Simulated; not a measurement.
# Mo/MgO/NbN: the effect of an inserted layer, part 3 of 7

The clean Mo/MgO/NbN junction against two with a changed interface. The lower electrode is Mo bcc(001), the upper one NbN rock salt(001); the barrier is MgO rock salt(001) (non-polar). In the first transport cell, after relaxation, the nearest pair of electrode and barrier is Mo–O at 2.24 Å, along the normal, at the lower face and N–Mg at 2.12 Å, along the normal, at the upper one. Added layers are forced onto the same net, whatever their own spacing. All share a net of side 3.078 Å, which strains the lower electrode by -2.3 %, the upper one by -1.5 % and the barrier by +2.4 %, against typed lattice constants near PBE's. The first steps treat the bulk electrodes alone.

PBE DFT, plane waves, PAW files (the session's first sound run).

So far. Step 4 (Relaxing the interfaces, 20 atoms): The largest force component on a free atom ends at 0.010 eV/Å. At one or more of this run's solves the program warned of density in the dipole ramp over its bound, where dipole, forces and levels can be off.

## Step 5: Transmission over a wide range of energy, inserted clean, atomic planes in the barrier 4

This step: PBE DFT, plane waves, PAW files; ballistic transmission by layer matching between semi-infinite leads.

System of this step: Mo/MgO/NbN. The cell holds 43 atoms: 11 Mo, 4 O, 4 Mg, 12 N and 12 Nb. Cell: a = 3.078 Å, b = 3.078 Å, c = 65.154 Å, α = 90.0°, β = 90.0°, γ = 90.0°. Regions: left electrode, 11 atoms (11 Mo); barrier, 8 atoms (4 O and 4 Mg); right electrode, 24 atoms (12 N and 12 Nb). Vacuum lies along c.

The relaxed core is set between ideal electrode layers (this cell holds 4 atomic planes between the electrodes; where that differs from the relaxed slab, whole periods were copied in or cut out without a new relaxation), which the solver continues as semi-infinite leads. A wide energy window on a coarse mesh (12×12) shows where the Fermi level lies against the barrier's bands; the projected density of states shows how far the metals' states reach in.

The input, input.yaml:

```yaml
crystal:
  lattice:
    - [3.078, 0.0, 0.0]
    - [0.0, 3.078, 0.0]
    - [0.0, 0.0, 65.1537983488]
  atoms:
    - { symbol: Mo, position: [0.0, 0.0, 0.1074380954] }
    - { symbol: Mo, position: [0.5, 0.5, 0.1321599273] }
    - { symbol: Mo, position: [0.0, 0.0, 0.1568817592] }
    - { symbol: Mo, position: [0.5, 0.5, 0.1816035911] }
    - { symbol: Mo, position: [0.0, 0.0, 0.206325423] }
    - { symbol: Mo, position: [0.5, 0.5, 0.2310472549] }
    - { symbol: Mo, position: [0.0, 0.0, 0.2557690868] }
    - { symbol: Mo, position: [0.5, 0.5, 0.2804909188] }
    - { symbol: Mo, position: [0.0, 0.0, 0.3052127507] }
    - { symbol: Mo, position: [0.5, 0.5, 0.3299345826] }
    - { symbol: Mo, position: [0.0, 0.0, 0.3520060404] }
    - { symbol: O, position: [0.0, 0.0, 0.3863400814] }
    - { symbol: Mg, position: [0.5, 0.5, 0.3848239729] }
    - { symbol: O, position: [0.5, 0.5, 0.4179389753] }
    - { symbol: Mg, position: [0.0, 0.0, 0.417893529] }
    - { symbol: O, position: [0.0, 0.0, 0.4502246756] }
    - { symbol: Mg, position: [0.5, 0.5, 0.4499469944] }
    - { symbol: O, position: [0.5, 0.5, 0.4825109136] }
    - { symbol: Mg, position: [0.0, 0.0, 0.4821133175] }
    - { symbol: "N", position: [0.0, 0.0, 0.5146824811] }
    - { symbol: Nb, position: [0.5, 0.5, 0.5185581872] }
    - { symbol: "N", position: [0.5, 0.5, 0.5509001054] }
    - { symbol: Nb, position: [0.0, 0.0, 0.5509001054] }
    - { symbol: "N", position: [0.0, 0.0, 0.5850662853] }
    - { symbol: Nb, position: [0.5, 0.5, 0.5850662853] }
    - { symbol: "N", position: [0.5, 0.5, 0.6192324652] }
    - { symbol: Nb, position: [0.0, 0.0, 0.6192324652] }
    - { symbol: "N", position: [0.0, 0.0, 0.6533986452] }
    - { symbol: Nb, position: [0.5, 0.5, 0.6533986452] }
    - { symbol: "N", position: [0.5, 0.5, 0.6875648251] }
    - { symbol: Nb, position: [0.0, 0.0, 0.6875648251] }
    - { symbol: "N", position: [0.0, 0.0, 0.721731005] }
    - { symbol: Nb, position: [0.5, 0.5, 0.721731005] }
    - { symbol: "N", position: [0.5, 0.5, 0.7558971849] }
    - { symbol: Nb, position: [0.0, 0.0, 0.7558971849] }
    - { symbol: "N", position: [0.0, 0.0, 0.7900633649] }
    - { symbol: Nb, position: [0.5, 0.5, 0.7900633649] }
    - { symbol: "N", position: [0.5, 0.5, 0.8242295448] }
    - { symbol: Nb, position: [0.0, 0.0, 0.8242295448] }
    - { symbol: "N", position: [0.0, 0.0, 0.8583957247] }
    - { symbol: Nb, position: [0.5, 0.5, 0.8583957247] }
    - { symbol: "N", position: [0.5, 0.5, 0.8925619046] }
    - { symbol: Nb, position: [0.0, 0.0, 0.8925619046] }
kpoints:
  mp_grid: { grid: [10, 10, 1] }
scf:
  occupations: { method: fermi_dirac, width: 0.1 }
  max_iter: 150
hamiltonian:
  xc: pbe
output:
  transmission:
    kmesh: [12, 12]
    e_range: [-3, 3]
    de: 0.1
    leads: [[4, 5], [31, 33]]
  dos: { projected: true, e_range: [-6, 5], de: 0.05 }
  write_potential: true
  write_density: true
  volumetric_format: npy
```

Launch:

```
$ dft run input.yaml --threads 4 --pin off --max-ram 12288MiB --backend cpu --events-out ev --progress --plain --runs-dir out
```

Numbers of over 12 decimals in the logs are rounded to 6 here.

Output:

```text
[...]
Crystal: 43 atoms, lattice volume = 617.273 Å³
Basis set: ecut = 420 eV, 12113 PW (Γ)
Bands: 261, of which v1, the nominal top of the filled ones, is band 217 counted from 1 (216 counted from 0)
Symmetry: 8 space group operations
[...]
k-points: 21 of 100
[...]
SCF iter   1: F=—  HF=-123747.189626 eV  |F-HF|=—  |Δ(HF+E_count)|=         —  Δρ=1.57e-2  dr2=3.35e2  ethr=1.77e-3  ⟨swp⟩=7.3  Hψ=23993  notcnv=0
[...]
SCF iter  10: F=-123746.495473 eV  HF=-123746.495473 eV  |F-HF|=6.63e-8  |Δ(HF+E_count)|=   4.59e-8  Δρ=1.78e-6  dr2=8.86e-8  ethr=2.30e-11  ⟨swp⟩=5.7  Hψ=19699  notcnv=0
SCF 1 converged in 10 iterations: F = -123746.495473 eV  dr2 = 8.86e-8
[...]
transmission: 192 of 1904 steps passed
transmission: 381 of 1904 steps passed
[...]
transmission: 1904 of 1904 steps passed
WARN: The output density's exchange-correlation potential varies sharply where the density is thin. Do not read a vacuum level from v_tot or v_xc, or from such a field of the output density. On a cell that repeats whose density bears no net charge and no dipole along the vacuum's axis use v_es (v_loc + v_h of the components); under efield.dipole_correction with no amplitude use v_es + v_field, which holds any externa [...]
SCF converged after 10 iterations
Free energy (F): -123746.495473 eV
[...]
Internal energy: -123745.795222 eV  (E = F + TS)
E sigma→0 (E₀):  -123746.145348 eV
Entropy (-TS):   -0.700251 eV (-16.285 meV/atom)
Fermi energy:    15.100288 eV
[...]
--- Band table (eV; the first three rows and the last of 21) ---
  k-point 0: bands = [... 213 lower, 14.1133, 14.1338, 14.2081, 14.2081, 14.3079, 14.3183, 14.4963, 14.4963, ... 40 higher]
  k-point 1: bands = [... 213 lower, 13.9940, 14.0731, 14.1387, 14.1956, 14.3870, 14.4615, 14.4978, 14.5864, ... 40 higher]
  k-point 2: bands = [... 213 lower, 14.1579, 14.2141, 14.2357, 14.2755, 14.3008, 14.3127, 14.3575, 14.6602, ... 40 higher]
  k-point 20: bands = [... 213 lower, 15.1984, 15.1984, 15.8782, 15.8782, 16.2122, 16.2122, 16.4813, 16.5756, ... 40 higher]
--- Transmission ---
  basis      : 89 plane waves across, 68 finite elements along
  points     : 28, standing for a mesh of 12 x 12
  energies   : 61 from -3.000000 to 3.000000 eV about the Fermi level, 0.100000 eV apart; the leads are filled to 0.000000 eV, and channels, transmission and decay are at 0.000000 eV
  crystal 0  : Mo1, at the sites [4, 5], period 1.6107 Å, over 16.11 Å; its Hamiltonian steps by up to 57.6 meV: too much for a lead, lay more layers or, if its atoms are ordered, name the step of that order
    offset         : up to 0.0000 Å between an atom of the period and one for which it stands
    channels       : 1.402778e0 a spin
    conductance    : none, the energies end too early or step too widely for 300 K: set another output.transmission.e_range or a lower de, or, where they end at an eighth of basis.ecutwfc, a higher one
    slowest decay  : 0.0605 /Å at (0.2500, 0.1667)
  crystal 1  : N1Nb1, at the sites [31, 33], period 2.2261 Å, over 24.49 Å; its Hamiltonian steps by up to 14.7 meV
[...]
channels       : 1.875000e0 a spin
[...]
slowest decay  : 0.0148 /Å at (0.5000, 0.2500)
  junction   : crystal 0 to crystal 1, 14.95 to 45.21 Å
    transmission   : 8.000790e-5 a spin
[...]
```

Elapsed: 6.7 min, on 4 threads of Arm Neoverse V1, shared host; peak memory 5.5 GiB.

Reading the cycles: dr2 is the Hartree energy of the density residual (eV), the measure of convergence; HF is the Harris–Foulkes estimate of the energy, which meets the free energy F at convergence.

This step gave:

```
free energy                                         : -123746.4955 eV
Fermi energy                                        : 15.10 eV
level to which the leads are filled                 : 0 eV from the Fermi level
transmission at the Fermi level (a spin, zone mean) : 8.00e-5
channels of the lower lead                          : 1.403
channels of the upper lead                          : 1.875
potential step in the lower lead                    : 57.6 meV
potential step in the upper lead                    : 14.7 meV
```

One spin. Table of transmission, zone mean by energy, zero at the Fermi level:

```csv
energy (eV),"transmission, zone mean"
-3.00,2.1e-5
-2.80,3.2e-5
-2.60,8.1e-6
-2.40,9.1e-6
-2.20,7.8e-6
-2.00,1.1e-5
-1.80,1.5e-5
-1.60,2.2e-5
-1.30,9.5e-6
-1.10,2.3e-5
-0.90,1.3e-5
-0.70,1.2e-5
-0.50,8.9e-5
-0.30,6.1e-6
-0.10,3.6e-5
0.00,8.0e-5
0.10,1.3e-4
0.30,3.3e-4
0.50,5.8e-4
0.70,0.00108
0.90,0.00295
1.10,0.0145
1.30,0.0320
1.40,0.0323
1.60,0.0262
1.80,0.0278
2.00,0.0393
2.20,0.0789
2.40,0.0818
2.50,0.0856
2.60,0.0768
2.80,0.0533
3.00,0.0658
```

One spin. Table of open channels, zone mean by energy, zero at the Fermi level:

```
energy (eV)  lower lead  upper lead
      -3.00        2.42       0.521
      -2.80        1.88       0.576
      -2.60        1.66       0.632
      -2.40        1.55       0.799
      -2.20        1.69       0.875
      -2.00        2.41       0.986
      -1.80        2.60       0.972
      -1.60        2.85        1.19
      -1.30        2.12        1.31
      -1.10        1.90        1.33
      -0.90        1.65        1.44
      -0.70        1.62        1.56
      -0.50        1.51        1.69
      -0.30        1.71        1.84
      -0.10        1.49        1.62
       0.00        1.40        1.88
       0.10        1.62        1.93
       0.30        1.93        1.93
       0.50        2.38        2.01
       0.70        2.46        2.07
       0.90        2.43        2.71
       1.10        2.40        2.32
       1.30        2.40        2.71
       1.60        1.87        2.99
       1.80        1.95        2.49
       2.00        1.81        2.10
       2.20        2.18        1.77
       2.40        2.36        1.69
       2.60        2.72        1.66
       2.80        2.19        1.38
       3.00        2.22        1.49
```

Transmission over k1 and k2. At 0.0000 eV from the Fermi level; zeros and values more than six decades under the largest are shown at that floor.

log10 of the mean of each cell; the least values stand at a floor. Values, 12 rows by 12 columns:
```
-4.4 -4.7 -8.7 -8.7 -8.7 -5.0 -8.7 -5.0 -8.7 -8.7 -8.7 -4.7
-8.7 -8.7 -8.7 -8.7 -8.7 -5.1 -5.0 -5.1 -8.7 -8.7 -8.7 -8.7
-8.7 -8.7 -8.7 -8.7 -8.7 -5.0 -7.4 -5.0 -8.7 -8.7 -8.7 -8.7
-5.5 -8.7 -8.7 -8.7 -4.2 -4.8 -6.7 -4.8 -4.2 -8.7 -8.7 -8.7
-4.9 -5.0 -5.1 -5.0 -4.8 -3.4 -2.7 -3.4 -4.8 -5.0 -5.1 -5.0
-8.7 -8.7 -5.0 -7.4 -6.7 -2.7 -6.0 -2.7 -6.7 -7.4 -5.0 -8.7
-4.9 -5.0 -5.1 -5.0 -4.8 -3.4 -2.7 -3.4 -4.8 -5.0 -5.1 -5.0
-5.5 -8.7 -8.7 -8.7 -4.2 -4.8 -6.7 -4.8 -4.2 -8.7 -8.7 -8.7
-8.7 -8.7 -8.7 -8.7 -8.7 -5.0 -7.4 -5.0 -8.7 -8.7 -8.7 -8.7
-8.7 -8.7 -8.7 -8.7 -8.7 -5.1 -5.0 -5.1 -8.7 -8.7 -8.7 -8.7
-4.4 -4.7 -8.7 -8.7 -8.7 -5.0 -8.7 -5.0 -8.7 -8.7 -8.7 -4.7
-4.2 -4.4 -8.7 -8.7 -5.5 -4.9 -8.7 -4.9 -5.5 -8.7 -8.7 -4.4
```
Columns: k1 (b1) from -0.5 to 0.417; rows upwards: k2 (b2) from -0.5 to 0.417.

Open channels of the lower lead over k1 and k2. At 0.0000 eV from the Fermi level.

Ten even steps from '_' (0.00) to '@' (4.00):
```
++++______##@@##______++
__________::##::________
__________++++++________
++______++++++++++______
@@##::++++@@@@@@++++::##
@@@@##++++@@@@@@++++##@@
@@##::++++@@@@@@++++::##
++______++++++++++______
__________++++++________
__________::##::________
++++______##@@##______++
++++____++@@@@@@++____++
```
Columns: k1 (b1) from -0.5 to 0.417; rows upwards: k2 (b2) from -0.5 to 0.417.

Open channels of the upper lead over k1 and k2. At 0.0000 eV from the Fermi level.

Values, 12 rows by 12 columns:
```
2.00 2.00 0.00 2.00 2.00 1.00 1.00 1.00 2.00 2.00 0.00 2.00
0.00 0.00 2.00 2.00 3.00 2.00 3.00 2.00 3.00 2.00 2.00 0.00
0.00 2.00 2.00 3.00 0.00 4.00 2.00 4.00 0.00 3.00 2.00 2.00
2.00 2.00 3.00 0.00 3.00 2.00 2.00 2.00 3.00 0.00 3.00 2.00
2.00 1.00 2.00 4.00 2.00 3.00 3.00 3.00 2.00 4.00 2.00 1.00
0.00 1.00 3.00 2.00 2.00 3.00 4.00 3.00 2.00 2.00 3.00 1.00
2.00 1.00 2.00 4.00 2.00 3.00 3.00 3.00 2.00 4.00 2.00 1.00
2.00 2.00 3.00 0.00 3.00 2.00 2.00 2.00 3.00 0.00 3.00 2.00
0.00 2.00 2.00 3.00 0.00 4.00 2.00 4.00 0.00 3.00 2.00 2.00
0.00 0.00 2.00 2.00 3.00 2.00 3.00 2.00 3.00 2.00 2.00 0.00
2.00 2.00 0.00 2.00 2.00 1.00 1.00 1.00 2.00 2.00 0.00 2.00
2.00 2.00 0.00 0.00 2.00 2.00 0.00 2.00 2.00 0.00 0.00 2.00
```
Columns: k1 (b1) from -0.5 to 0.417; rows upwards: k2 (b2) from -0.5 to 0.417.

Projected DOS an atom over height of the atomic layer and energy from the Fermi level. Layers: Mo Mo Mo Mo Mo Mo Mo Mo Mo Mo Mo MgO MgO MgO MgO NbN NbN NbN NbN NbN NbN NbN NbN NbN NbN NbN NbN; projections on atoms miss part of the total, and the computed bands can run out at the top of the range; a column is the mean of 2 neighbouring layers, the last of those left over.

Ten even steps from '_' (0.00 states/eV) to '@' (2.01 states/eV), each cell a mean:
```
@@##******::__..--========++
##**++++==..__..----------++
====++==--::__..::::::::::--
++------::::__..::::::::::==
++::::::::++__..::::::::::--
##::::::::++__..::::::::::--
##--::--::--____..........::
==--------::____............
****++**++::____............
**######**::____............
**++++++++::____............
++======++::________________
##########::____..__________
####%%%%%%--________________
**++====**::________________
++**++++**----..__________..
==****##**::**--__________..
--####****--##**..........==
::++======--====..........==
..--==--::::::--::::::::::**
____..____::::------------**
__________::::--++++++++**++
```
Columns: height of the atomic layer (Å) from 7.81 to 58.1 (not evenly spaced); rows upwards: energy from the Fermi level (eV) from -6 to 1.45.

At the Fermi level the transmission is 8.0e-5, as a zone mean for one spin on this coarse mesh. At the Fermi level the layers of this cell's barrier hold from 0.0019 to 0.077 states an eV and atom. In the worse lead the potential repeats within 58 meV, which the program flags as too much for a lead, so G carries that doubt.

## Step 6: Conductance on a fine mesh, inserted clean, atomic planes in the barrier 4

The conductance needs T(E) within ten thermal energies of the Fermi level, on steps under 1.5 kT, and a finer mesh (26×26), since the current can rest on few wavevectors.

input.yaml, as its differences from that of step 5:

```diff
@@ -58,9 +58,5 @@
   transmission:
-    kmesh: [12, 12]
-    e_range: [-3, 3]
-    de: 0.1
+    kmesh: [26, 26]
+    e_range: [-0.26, 0.27]
+    de: 0.0375
     leads: [[4, 5], [31, 33]]
-  dos: { projected: true, e_range: [-6, 5], de: 0.05 }
-  write_potential: true
-  write_density: true
-  volumetric_format: npy
```

Output:

```text
[...]
Crystal: 43 atoms, lattice volume = 617.273 Å³
Basis set: ecut = 420 eV, 12113 PW (Γ)
Bands: 261, of which v1, the nominal top of the filled ones, is band 217 counted from 1 (216 counted from 0)
Symmetry: 8 space group operations
[...]
k-points: 21 of 100
[...]
SCF iter   1: F=—  HF=-123747.189626 eV  |F-HF|=—  |Δ(HF+E_count)|=         —  Δρ=1.57e-2  dr2=3.35e2  ethr=1.77e-3  ⟨swp⟩=7.3  Hψ=23993  notcnv=0
[...]
SCF iter  10: F=-123746.495473 eV  HF=-123746.495473 eV  |F-HF|=6.63e-8  |Δ(HF+E_count)|=   4.59e-8  Δρ=1.78e-6  dr2=8.86e-8  ethr=2.30e-11  ⟨swp⟩=5.7  Hψ=19699  notcnv=0
SCF 1 converged in 10 iterations: F = -123746.495473 eV  dr2 = 8.86e-8
[...]
transmission: 651 of 6510 steps passed
transmission: 1302 of 6510 steps passed
[...]
transmission: 6510 of 6510 steps passed
SCF converged after 10 iterations
Free energy (F): -123746.495473 eV
[...]
Internal energy: -123745.795222 eV  (E = F + TS)
E sigma→0 (E₀):  -123746.145348 eV
Entropy (-TS):   -0.700251 eV (-16.285 meV/atom)
Fermi energy:    15.100288 eV
[...]
--- Band table (eV; the first three rows and the last of 21) ---
  k-point 0: bands = [... 213 lower, 14.1133, 14.1338, 14.2081, 14.2081, 14.3079, 14.3183, 14.4963, 14.4963, ... 40 higher]
  k-point 1: bands = [... 213 lower, 13.9940, 14.0731, 14.1387, 14.1956, 14.3870, 14.4615, 14.4978, 14.5864, ... 40 higher]
  k-point 2: bands = [... 213 lower, 14.1579, 14.2141, 14.2357, 14.2755, 14.3008, 14.3127, 14.3575, 14.6602, ... 40 higher]
  k-point 20: bands = [... 213 lower, 15.1984, 15.1984, 15.8782, 15.8782, 16.2122, 16.2122, 16.4813, 16.5756, ... 40 higher]
--- Transmission ---
  basis      : 89 plane waves across, 62 finite elements along
  points     : 105, standing for a mesh of 26 x 26
  filling    : by the input's occupations and mesh, since the crystals that have channels conduct as metals do. If one of these is a semiconductor, that mesh has misplaced its level
[...]
filled         : 2.0 meV under the level at which it is neutral
    channels       : 1.606509e0 a spin
    conductance    : 1.3082e15 S/m² at 300 K; may be off by some 0.0 % by where its bands' edges are placed, 6.3 % from the k-mesh, 0.1 % from the distance to neutral
    slowest decay  : 0.0363 /Å at (0.3846, 0.3462)
[...]
filled         : 23.3 meV over the level at which it is neutral
    channels       : 1.784024e0 a spin
[...]
slowest decay  : 0.0071 /Å at (0.3846, 0.3462)
  junction   : crystal 0 to crystal 1, 14.95 to 45.21 Å
    transmission   : 7.725343e-5 a spin
    conductance    : 6.3250e10 S/m² at 300 K (5.9604e10 on every other point, 6.3227e10 on every other energy)
    error estimate : 0.0 % from the energy spacing and 11.7 % from band edges of the leads and from resonances (wavevectors taken as independent; lower de), 13.3 % from the k-mesh, 65.0 % from the steps of its leads' Hamiltonians or their offsets (lay more layers), 15.7 % from the distance to neutral
    resistance     : 1.5810e1 Ω µm² beyond half of each lead's own
```

The job ended after 8.3 min (4 threads; peak memory 4.6 GiB).

Numbers from this step:

- transmission at the Fermi level (a spin, zone mean): 7.73e-5
- channels of the lower lead: 1.607
- channels of the upper lead: 1.784
- ballistic conductance of the lower lead: 1.31e15 S/m²
- ballistic conductance of the upper lead: 1.47e15 S/m²
- junction conductance: 6.32e10 S/m²
- error estimates by source, in the log's order: 0, 11.7, 13.3, 65, 15.7 %
- resistance-area product beyond the leads: 15.81 Ω um²

One spin. Table of transmission, zone mean by energy, zero at the Fermi level:

```
energy (eV)  transmission, zone mean
     -0.260                   1.5e-5
     -0.223                   1.6e-5
     -0.185                   1.7e-5
     -0.147                   2.6e-5
     -0.110                   3.9e-5
     -0.072                   4.4e-5
     -0.035                   5.4e-5
      0.003                   7.7e-5
      0.040                   9.9e-5
      0.077                   1.3e-4
      0.115                   1.6e-4
      0.152                   1.9e-4
      0.190                   2.2e-4
      0.228                   2.4e-4
      0.265                   2.9e-4
```

One spin. Open channels, zone mean against energy, zero at the Fermi level:

| energy (eV) | lower lead | upper lead |
| --- | --- | --- |
| -0.260 | 1.57 | 1.70 |
| -0.223 | 1.59 | 1.75 |
| -0.185 | 1.57 | 1.74 |
| -0.147 | 1.59 | 1.75 |
| -0.110 | 1.61 | 1.79 |
| -0.072 | 1.60 | 1.82 |
| -0.035 | 1.58 | 1.77 |
| 0.003 | 1.61 | 1.78 |
| 0.040 | 1.59 | 1.79 |
| 0.077 | 1.67 | 1.78 |
| 0.115 | 1.71 | 1.85 |
| 0.152 | 1.74 | 1.96 |
| 0.190 | 1.80 | 1.97 |
| 0.228 | 1.91 | 1.96 |
| 0.265 | 1.96 | 1.99 |

Transmission over k1 and k2. At 0.0025 eV from the Fermi level; zeros and values more than six decades under the largest are shown at that floor.

log10 of the mean of each cell; the least values stand at a floor. Values, 12 rows by 16 columns:
```
-4.4 -4.6 -5.3 -7.2 -8.7 -5.5 -5.1 -4.5 -4.7 -4.7 -5.2 -6.3 -8.7 -6.4 -4.9 -4.4
-5.1 -5.7 -7.1 -8.7 -8.7 -8.7 -5.5 -4.6 -4.6 -4.9 -6.0 -8.7 -8.7 -8.7 -6.8 -5.3
-8.7 -8.7 -8.7 -8.7 -8.7 -7.5 -5.3 -5.2 -4.9 -5.2 -5.5 -8.3 -8.7 -8.7 -8.7 -8.7
-5.9 -5.7 -8.7 -8.7 -7.3 -5.6 -4.8 -4.8 -5.2 -4.8 -4.9 -6.3 -7.6 -8.7 -6.2 -5.7
-5.0 -5.0 -5.3 -5.8 -4.9 -4.8 -3.8 -3.1 -2.9 -3.3 -4.1 -4.9 -5.1 -5.9 -5.2 -5.0
-3.6 -4.6 -4.5 -4.8 -5.2 -4.9 -3.0 -2.9 -3.2 -2.9 -3.3 -5.3 -5.0 -4.8 -4.4 -4.6
-3.6 -4.6 -4.7 -5.1 -5.1 -4.7 -3.2 -3.0 -2.9 -3.0 -3.5 -5.0 -5.2 -5.0 -4.6 -4.5
-5.4 -5.2 -6.0 -6.7 -5.2 -5.0 -4.3 -3.5 -3.4 -3.7 -4.6 -5.1 -5.5 -8.7 -5.5 -5.2
-8.7 -8.7 -8.7 -8.7 -8.7 -7.2 -4.9 -5.2 -5.3 -5.0 -5.1 -7.9 -8.7 -8.7 -8.7 -8.7
-6.6 -6.9 -8.7 -8.7 -8.7 -8.7 -5.9 -5.0 -4.8 -5.2 -6.8 -8.7 -8.7 -8.7 -8.7 -6.4
-4.6 -4.9 -6.7 -8.7 -8.7 -5.8 -5.2 -4.6 -4.5 -4.8 -5.4 -6.6 -8.7 -8.7 -5.6 -4.8
-4.3 -4.4 -5.0 -7.2 -8.7 -5.6 -5.1 -3.6 -3.8 -4.0 -5.3 -6.4 -8.7 -6.4 -4.7 -4.3
```
Columns: k1 (b1) from -0.5 to 0.462; rows upwards: k2 (b2) from -0.5 to 0.462.

G = 6.3e10 S/m² (1/G = 15.8 Ω µm²). The largest error estimate is 65 %, from the leads' potential steps. In the worse lead the potential repeats within 58 meV, which the program flags as too much for a lead, so G carries that doubt. By hand, Landauer's formula with T at one energy: G = (e²/h) ΣT / A = 3.874e-5 S × 1.5e-4 / 9.474 Å² = 6.3e10 S/m², with T summed over both spins. The printed value averages T over the Fermi window and is 1.0 times this.

[end of part 3 of 7]

[Logs are printed without paths, hosts, clocks, repeated set-up lines and the standing remarks that a program may print on its own settings, such as how far it seeks lower states.]

[Hosts, paths, dates, database ids (printed as entryN), source tags and the programs' standing remarks are cut or masked in the printed files.]
